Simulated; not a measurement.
**Predicting a coupling of 1 ML Ni on Rh(001), 2 substrate layers from a short series in in-plane strain**

How does one exchange coupling of 1 ML Ni on Rh(001), 2 substrate layers follow strain? One row of the series is withheld as a test of the fit.

Main program and level: unnamed code; PBEsol; plane-wave spin-polarised DFT, collinear, PAW, exchange couplings from one run's states; PAW set soft_1.

### Step 1. Set-up

The cell holds 3 atoms: 2 Rh and 1 Ni. Its edges and angles: a = 2.684 Å, b = 2.684 Å, c = 17.649 Å, α = 90.0°, β = 90.0°, γ = 90.0°. pseudomorphic film on a typed substrate lattice, hard-sphere layer spacings, unrelaxed, 14 A of vacuum. Vacuum lies along c.

### Step 2. The reference run

The input, input.yaml:

```yaml
crystal:
  lattice:
    - [2.683965, 0.0, 0.0]
    - [0.0, 2.683965, 0.0]
    - [0.0, 0.0, 17.648507]
  atoms:
    - { symbol: Rh, position: [0.0, 0.0, 0.396634] }
    - { symbol: Rh, position: [0.5, 0.5, 0.50417] }
    - { symbol: Ni, position: [0.0, 0.0, 0.603366], spin: 0.6 }
magnetization:
  spin_polarized: true
kpoints:
  mp_grid: { grid: [12, 12, 1] }
  band_path:
    path: [[0.0, 0.0, 0.0], [0.0, 0.5, 0.0], [0.5, 0.5, 0.0], [0.0, 0.0, 0.0]]
    npoints: 11
hamiltonian:
  xc: pbesol
  pseudopotentials: { kind: paw, paw: { folder: soft_1 }, xc_functional: pbe }
scf:
  occupations: { method: fermi_dirac, width: 0.15 }
  lower_state_search: "off"
output:
  write_bands: true
  eigenstates:
    nscf_kmesh: { grid: [20, 20, 1] }
    top_band: c52
    exchange_couplings: { magnetic: [{ species: Ni }] }
checkpoint:
  read: ground.run
```

The run is started by

```sh
$ dft run input.yaml --threads 4 --pin off --max-ram 8192MiB --backend cpu --events-out ev --progress --plain --runs-dir out
```

Numbers of over 12 decimals in the logs are rounded to 6 here.

What it wrote:

```text
[...]
k-point 0 ↑: bands = [... 22 lower, 1.9238, 1.9238, 1.9524, 2.6559, 3.2012, 3.2988, 3.2988, 3.4649, ... 3 higher]
  k-point 1 ↑: bands = [... 22 lower, 1.7198, 1.8185, 2.0515, 2.5517, 2.8184, 3.3046, 3.4154, 3.5886, ... 3 higher]
  k-point 2 ↑: bands = [... 22 lower, 1.5360, 1.8804, 2.0419, 2.3589, 2.3782, 3.1362, 3.4421, 4.2251, ... 3 higher]
  k-point 27 ↓: bands = [... 22 lower, 3.0880, 3.1449, 3.1681, 4.1394, 4.4526, 7.2168, 7.2168, 10.8850, ... 3 higher]
[key lines of the parts left out:]
SCF converged after 3 iterations
Magnetization: 0.8052 μB (26.4026 up, 25.5974 down)
Free energy (F): -18480.149311 eV
Fermi energy:    2.927938 eV
```

The job ended after 1.9 min (4 threads of AMD EPYC 9R14 (Zen 4), shared host; peak memory 1.9 GiB).

The state is ferromagnetic, the couplings are taken by the formula for constrained moments, and E = −Σ J_ij e_i·e_j over ordered pairs of unit vectors. The series follows the Ni–Ni pairs at 2.68 Å that are the strongest in this run. The other runs scale the plane of the sheet and the atoms with it by 1 + ε, without relaxing, and converge the same order anew.

### Step 3. The series

| strain ε (%) | J (meV) | mean-field temperature (K) | largest moment (μB) | cheapest rotation on the mesh | gap |
| --- | --- | --- | --- | --- | --- |
| -4 | 1.013 | 34.0 | 0.28 | not negative | none |
| -2 | 2.42 | 81.8 | 0.45 | not negative | none |
| -1 | 3.01 | 102 | 0.51 | not negative | none |
| 0 | 3.532 | 120 | 0.57 | not negative | none |
| +1 | ? | ? | ? | ? | ? |
| +2 | 4.409 | 152 | 0.65 | not negative | none |
| +4 | 5.088 | 177 | 0.73 | not negative | none |

The cheapest rotation is the lowest energy of a small turn of the moments; a negative one marks a state that is not the lowest by its couplings. Wanted: J at strain ε = +1 %.

### Step 4. The fit

J is a net of several terms, and no law is assured; as a first guess try a power of the distance, |J| ∝ d^(−n), a straight line of ln|J| against ln(1 + ε): ln|J| = a + b ln(1 + ε), with n = −b.

| x = ln(1 + ε) | y = ln\|J\| | x − x̄ | y − ȳ | fit |
| --- | --- | --- | --- | --- |
| -0.04082 | 0.01292 | -0.0388 | -1.05 | 0.3341 |
| -0.02020 | 0.8838 | -0.0182 | -0.178 | 0.7207 |
| -0.01005 | 1.102 | -0.00804 | 0.0401 | 0.9111 |
| 0 | 1.262 | 0.00201 | 0.200 | 1.099 |
| 0.01980 | 1.484 | 0.0218 | 0.422 | 1.471 |
| 0.03922 | 1.627 | 0.0412 | 0.565 | 1.835 |

With x̄ = -0.002009 and ȳ = 1.062, least squares gives b = Σ(x − x̄)(y − ȳ)/Σ(x − x̄)² = 18.75 and a = ȳ − b x̄ = 1.099. At x = 0.009950 the line gives y = 1.286, so J = 3.62 meV.

### Step 5. What came out

| Quantity | Value |
| --- | --- |
| J predicted by the fit | 3.62 meV |
| J of the withheld run | 4.00 meV |
| mean-field temperature of the withheld run | 137 K |
| largest moment of the withheld run | 0.613 μB |
| its cheapest rotation and gap | not negative, none |

What this shows: The fit predicts 3.62 meV, and the withheld run gave 4.00 meV: a miss of 9.5 %. The line holds the rows used within 38 % of J, so this law does not describe the series. No exponent is read from so poor a fit. In 7 of the 7 runs the program gave no Tyablikov temperature (low dimensional).

**Limits.** Computed site moments are counted inside spheres whose size follows the cell. Atoms were strained with the cell and not relaxed. Temperatures are mean-field values for classical spins, which lie above the model's own transition. Against total energies, removing the moments altogether costs 5.1 meV a magnetic atom in free energy at this smearing and 17 meV at zero width, no more than the order of the 16 meV that disordering costs in the model, so a model of fixed moments is doubtful. The program's own search for lower states was off in the run that this rests on.

[Logs and program files are shortened in this print: banners, set-up blocks, solver, clock and traceback lines can be left out without a mark of their own.]

[Logs are printed without paths, hosts, clocks, repeated set-up lines and the standing remarks that a program may print on its own settings, such as how far it seeks lower states.]

[Hosts, paths, dates, database ids (printed as entryN), source tags and the programs' standing remarks are cut or masked in the printed files.]

[Where a cell is said to come from a database of computed structures, the database is the Materials Project.]
